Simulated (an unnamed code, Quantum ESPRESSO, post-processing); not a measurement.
# Gate doping of 1T-ZnF2, 1 layer, part 6 of 8

Aim: where the induced charge goes and how the bands change when 1T-ZnF2, 1 layer is doped by a gate.

Quantum ESPRESSO 7.5; plane-wave DFT, PBE, GBRV ultrasoft pseudopotentials; geometry by the unnamed code with PAW datasets.

So far. Step 8 (Valence density): The density integrates to 33.990 electrons, as the 33.99 of the input ask. Step 14 (Bands along a path: charge 0.0309 e against a gate): Along this path the valence top lies at Γ and the conduction bottom at Γ. The valence levels at Γ and M lie only 0.03 eV apart, so strain, functional or spin-orbit coupling can change their order.

**18. Potential by pp.x**

The input, g3.pot.in:

```
&inputpp
  prefix = 'g3'
  outdir = './out'
  filplot = 'g3.pot.dat'
  plot_num = 11
/
```

On the command line:

```bash
OMP_NUM_THREADS=1 mpirun -n 4 pp.x -in g3.pot.in > g3.pot.out
```

Each curve counts from the Fermi level of its own run.

The runs together. Potential energy against z:

```
z (Å)  1.2×10¹³ holes per cm² (eV)  3.5×10¹³ holes per cm² (eV)  7.1×10¹³ holes per cm² (eV)
    0                         8.88                         8.90                         8.88
    1                         8.88                         8.90                         8.88
    2                         8.88                         8.90                         8.88
    3                         8.88                         8.90                         8.88
    4                         31.5                         31.5                         31.5
    5                         36.1                         36.1                         36.1
    6                         37.1                         39.2                         42.3
    7                         36.9                         38.6                         41.1
    8                         9.49                         10.7                         12.6
    9                         9.27                         10.1                         11.3
   10                         8.72                         9.15                         9.71
   11                        -2.47                        -2.31                        -2.15
   12                        -6.63                        -6.57                        -6.54
   13                        -3.23                        -3.20                        -3.22
   14                         8.40                         8.42                         8.40
   15                         8.87                         8.89                         8.87
   16                         8.88                         8.90                         8.88
   17                         8.88                         8.90                         8.88
   18                         8.88                         8.90                         8.88
   19                         8.88                         8.90                         8.88
   20                         8.88                         8.90                         8.88
   21                         8.88                         8.90                         8.88
   22                         8.88                         8.90                         8.88
   23                         8.88                         8.90                         8.88
```

**19. Band structure: charge 0.0618 e against a gate**

The input, g3.bands.in:

```
&control
  prefix = 'g3.bands'
  outdir = './out'
  pseudo_dir = './pseudo'
  calculation = 'bands'
  tefield = .true.
  dipfield = .true.
  gate = .true.
/
&system
  ibrav = 0
  nat = 3
  ntyp = 2
  ecutwfc = 40
  ecutrho = 200
  occupations = 'smearing'
  smearing = 'fd'
  degauss = 0.004
  edir = 3
  emaxpos = 0.228915
  eopreg = 0.01
  eamp = 0.0
  zgate = 0.240915
  block = .true.
  block_1 = 0.157841
  block_2 = 0.323989
  block_height = 2.0
  tot_charge = 0.0618
  nbnd = 23
/
&electrons
  conv_thr = 1e-07
  mixing_beta = 0.4
  electron_maxstep = 120
  mixing_mode = 'local-TF'
/
ATOMIC_SPECIES
  F   18.9984  f_pbe_v1.4.uspp.F.UPF
  Zn  65.3800  zn_pbe_v1.uspp.F.UPF
CELL_PARAMETERS angstrom
  3.17212205224709 -0.00000000000000 0.00000000000000
  -1.58606102612354 2.74713828115081 0.00000000000000
  0.00000000000000 0.00000000000000 24.07486515440000
ATOMIC_POSITIONS crystal
  F   0.666666666667 0.333333333333 0.459264699855
  Zn  0.000000000000 -0.000000000000 0.500000083733
  F   0.333333333333 0.666666666667 0.540735216412
K_POINTS crystal_b
4
  0.0000000000 0.0000000000 0.0000000000 14
  0.5000000000 0.0000000000 0.0000000000 14
  0.3333333333 0.3333333333 0.0000000000 14
  0.0000000000 0.0000000000 0.0000000000 1
```

On the command line:

```bash
cp -r out/g3.save out/g3.bands.save
cp out/g3.xml out/g3.bands.xml
OMP_NUM_THREADS=1 mpirun -n 4 pw.x -nk 4 -in g3.bands.in > g3.bands.out
```

The log of the run:

```text
[banner, memory and clock lines left out]
Program PWSCF v.7.5 starts
[citation notice left out]

[...]
Message from routine setup:
[...]
bravais-lattice index     =            0
     lattice parameter (alat)  =       5.9944  a.u.
     unit-cell volume          =    1415.7640 (a.u.)^3
     number of atoms/cell      =            3
     number of atomic types    =            2
     number of electrons       =        33.94
     number of Kohn-Sham states=           23
     kinetic-energy cutoff     =      40.0000  Ry
     charge density cutoff     =     200.0000  Ry
     Exchange-correlation= SLA  PW   PBE  PBE
                           (   1   4   3   4   0   0   0)

[...]
PseudoPot. # 1 for F  read from file:
     ./pseudo/f_pbe_v1.4.uspp.F.UPF
     Pseudo is Ultrasoft, Zval =  7.0
     Generated by new atomic code, or converted to UPF format
     Using radial grid of  799 points,  4 beta functions with:
                l(1) =   0
                l(2) =   0
                l(3) =   1
                l(4) =   1
     Q(r) pseudized with  8 coefficients,  rinner =    0.950   0.950   0.950

     PseudoPot. # 2 for Zn read from file:
     ./pseudo/zn_pbe_v1.uspp.F.UPF
     Pseudo is Ultrasoft, Zval = 20.0
     Generated by new atomic code, or converted to UPF format
     Using radial grid of  943 points,  6 beta functions with:
                l(1) =   0
                l(2) =   0
                l(3) =   1
                l(4) =   1
                l(5) =   2
                l(6) =   2
     Q(r) pseudized with  8 coefficients,  rinner =    1.100   1.100   1.100
                                                       1.100   1.100

     atomic species   valence    mass     pseudopotential
     F                 7.00    18.99840     F ( 1.00)
     Zn               20.00    65.38000     Zn( 1.00)

      6 Sym. Ops. (no inversion) found

                                    s                        frac. trans.

      isym =  1     identity

 cryst.   s( 1) = (     1          0          0      )
                  (     0          1          0      )
                  (     0          0          1      )

 cart.    s( 1) = (  1.0000000 -0.0000000  0.0000000 )
                  (  0.0000000  1.0000000  0.0000000 )
                  (  0.0000000  0.0000000  1.0000000 )

      isym =  2     120 deg rotation - cryst. axis [0,0,1]

 cryst.   s( 2) = (     0          1          0      )
                  (    -1         -1          0      )
                  (     0          0          1      )

 cart.    s( 2) = ( -0.5000000 -0.8660254  0.0000000 )
                  (  0.8660254 -0.5000000  0.0000000 )
                  (  0.0000000  0.0000000  1.0000000 )

      isym =  3     120 deg rotation - cryst. axis [0,0,-1]

 cryst.   s( 3) = (    -1         -1          0      )
                  (     1          0          0      )
                  (     0          0          1      )

 cart.    s( 3) = ( -0.5000000  0.8660254  0.0000000 )
                  ( -0.8660254 -0.5000000  0.0000000 )
                  (  0.0000000  0.0000000  1.0000000 )

      isym =  4     inv. 180 deg rotation - cart. axis [1,0,0]

 cryst.   s( 4) = (    -1          0          0      )
                  (     1          1          0      )
                  (     0          0          1      )

 cart.    s( 4) = ( -1.0000000  0.0000000  0.0000000 )
                  (  0.0000000  1.0000000  0.0000000 )
                  (  0.0000000  0.0000000  1.0000000 )

      isym =  5     inv. 180 deg rotation - cryst. axis [0,1,0]

 cryst.   s( 5) = (     1          1          0      )
                  (     0         -1          0      )
                  (     0          0          1      )

 cart.    s( 5) = (  0.5000000  0.8660254  0.0000000 )
                  (  0.8660254 -0.5000000  0.0000000 )
                  (  0.0000000  0.0000000  1.0000000 )

      isym =  6     inv. 180 deg rotation - cryst. axis [1,1,0]

 cryst.   s( 6) = (     0         -1          0      )
                  (    -1          0          0      )
                  (     0          0          1      )

 cart.    s( 6) = (  0.5000000 -0.8660254  0.0000000 )
                  ( -0.8660254 -0.5000000  0.0000000 )
                  (  0.0000000  0.0000000  1.0000000 )

[...]
number of k points=    43  Fermi-Dirac smearing, width (Ry)=  0.0040
[...]
Dense  grid:    67879 G-vectors     FFT dimensions: (  27,  27, 216)

     Smooth grid:    48195 G-vectors     FFT dimensions: (  25,  25, 192)

     Adding charged plate to compensate the charge of the system - add_gatefield
     see PRB 89, 245406 (2014), works only for 2D systems perpendicular to z
                                i.e. 3rd lattice vector is (0,0,c)

        prefactor of the potential in [Ha a.u.]:     0.012478
               position of the gate within cell:     0.24091
         ion-gate + gate-gate contribution to the total energy:     7.395392
                         gate-gate contribution:     0.005847

        Adding potential to prevent charge spilling into region of the gate
        Potential is linearly increased and decreased within the first/last eopreg of block_size
        block_size =  0.16615 in units of unit cell length
        block_height =  2.00000 in Ry

     The potential is recalculated from file :
     ./out/g3.bands.save/charge-density

     negative rho (up, down):  7.828E-04 0.000E+00

     Adding external electric field

     Computed dipole along edir(3) :
        Elec. dipole         -3.2045 Ry au,         -8.1451 Debye
        Ion. dipole          -3.1993 Ry au,         -8.1317 Debye
        Dipole                0.5923 Ry au,          1.5054 Debye
        Dipole field          0.0053 Ry au,

        Potential amp.       -0.4736 Ry
        Total length         45.0400 bohr

     Starting wfcs are   21 randomized atomic wfcs +    2 random wfcs

     Band Structure Calculation
     Davidson diagonalization with overlap

     Computing kpt #:     1  of    11 on this pool

     Computing kpt #:     2  of    11 on this pool

     Computing kpt #:     3  of    11 on this pool

     Computing kpt #:     4  of    11 on this pool

     Computing kpt #:     5  of    11 on this pool

     Computing kpt #:     6  of    11 on this pool

     Computing kpt #:     7  of    11 on this pool

     Computing kpt #:     8  of    11 on this pool

     Computing kpt #:     9  of    11 on this pool

     Computing kpt #:    10  of    11 on this pool

     Computing kpt #:    11  of    11 on this pool

     ethr =  2.95E-10,  avg # of iterations = 54.4

     End of band structure calculation

          k = 0.0000 0.0000 0.0000 (  5995 PWs)   bands (ev):

  -129.4207 -83.6488 -83.6164 -83.6164 -28.5336 -27.7161 -11.8366 -11.8366
   -11.6605 -10.4285 -10.4285  -9.2585  -8.9234  -8.9234  -8.5388  -7.5155
    -7.5155  -2.8611   0.5905   1.1879   1.6720   2.3899   3.4275

          k = 0.0357 0.0206 0.0000 (  5955 PWs)   bands (ev):

  -129.4207 -83.6488 -83.6164 -83.6164 -28.5290 -27.7162 -11.8352 -11.8311
   -11.6530 -10.4370 -10.4342  -9.3009  -8.9258  -8.9119  -8.5286  -7.5371
    -7.5189  -2.8160   0.6211   1.2146   1.6995   2.4161   3.4519

[...]
```

Read from the output:

* valence top, on the run's zero: -7.516 eV
* conduction bottom, on the run's zero: -2.861 eV
* gap by band count: 4.654 eV

Band numbers count within the set of bands kept for display. The electronic bands at the labelled points (eV, zero at the Fermi level; v1 is the highest filled band, c1 the lowest empty one):

```
  point     v4     v3     v2     v1    c1
      Γ  -1.50  -1.12  -0.10  -0.10  4.56
halfway  -1.72  -1.05  -0.60  -0.16  6.29
      M  -2.46  -1.54  -0.37  -0.12  8.35
halfway  -2.02  -1.66  -0.37  -0.28  8.58
      K  -2.03  -1.99  -0.41  -0.33  8.85
halfway  -1.76  -1.11  -0.54  -0.29  6.75
      Γ  -1.50  -1.12  -0.10  -0.10  4.56
```

Along this path the valence top lies at Γ and the conduction bottom at Γ. The valence levels at Γ and M lie only 0.03 eV apart, so strain, functional or spin-orbit coupling can change their order.

**20. Induced charge**

The planar mean oscillates, so the rows of the table below give means over windows of 0.5 Å about each position, cut where the curve ends. Its maxima inside the range that stand out by 2 % of the span (Å: e/Å³): 10.81: -0.00245, 11.81: -2.6e-4, 12.71: 1.2e-4. Its minima: 10.48: -0.00424, 11.15: -0.00434, 12.26: -0.00158, 13.04: -0.00159.

Table of planar mean by z; means over each step:

```
z (Å)  planar mean (e/Å³)
  6.5             -9.8e-8
  7.0             -5.3e-7
  7.5             -2.6e-6
  8.0             -1.1e-5
  8.5             -4.8e-5
  9.0             -2.0e-4
  9.5             -7.7e-4
 10.0            -0.00232
 10.5            -0.00381
 11.0            -0.00342
 11.5            -0.00139
 12.0             -7.9e-4
 12.5             -5.5e-4
 13.0             -8.8e-4
 13.5             -8.4e-5
 14.0              4.7e-5
 14.5              1.9e-5
 15.0              5.5e-6
 15.5              1.4e-6
 16.0              3.3e-7
```

Running integral, electrons below z against z:

```
z (Å)  running integral, electrons below z (e/Å²)
  7.0                                     -1.6e-7
  7.5                                     -8.8e-7
  8.0                                     -4.0e-6
  8.5                                     -1.7e-5
  9.0                                     -7.5e-5
  9.5                                     -3.1e-4
 10.0                                    -0.00108
 10.5                                    -0.00290
 11.0                                    -0.00451
 11.5                                    -0.00590
 12.0                                    -0.00611
 12.5                                    -0.00665
 13.0                                    -0.00688
 13.5                                    -0.00714
 14.0                                    -0.00711
 14.5                                    -0.00710
 15.0                                    -0.00709
 15.5                                    -0.00709
 16.0                                    -0.00709
 16.5                                    -0.00709
 17.0                                    -0.00709
 17.5                                    -0.00709
 18.0                                    -0.00709
 18.5                                    -0.00709
 19.0                                    -0.00709
 19.5                                    -0.00709
 20.0                                    -0.00709
 20.5                                    -0.00709
 21.0                                    -0.00709
 21.5                                    -0.00709
 22.0                                    -0.00709
 22.5                                    -0.00709
 23.0                                    -0.00709
 23.5                                    -0.00709
```

(Part 6 of 8 ends here.)

[Logs are printed without paths, hosts, clocks, repeated set-up lines and the standing remarks that a program may print on its own settings, such as how far it seeks lower states.]

[Hosts, paths, dates, database ids (printed as entryN), source tags and the programs' standing remarks are cut or masked in the printed files.]

[Maps of the electrostatic potential energy from the unnamed code leave out the sawtooth potential of an applied field or a dipole correction, so their vacuum need not be flat; planar profiles and work functions include it.]
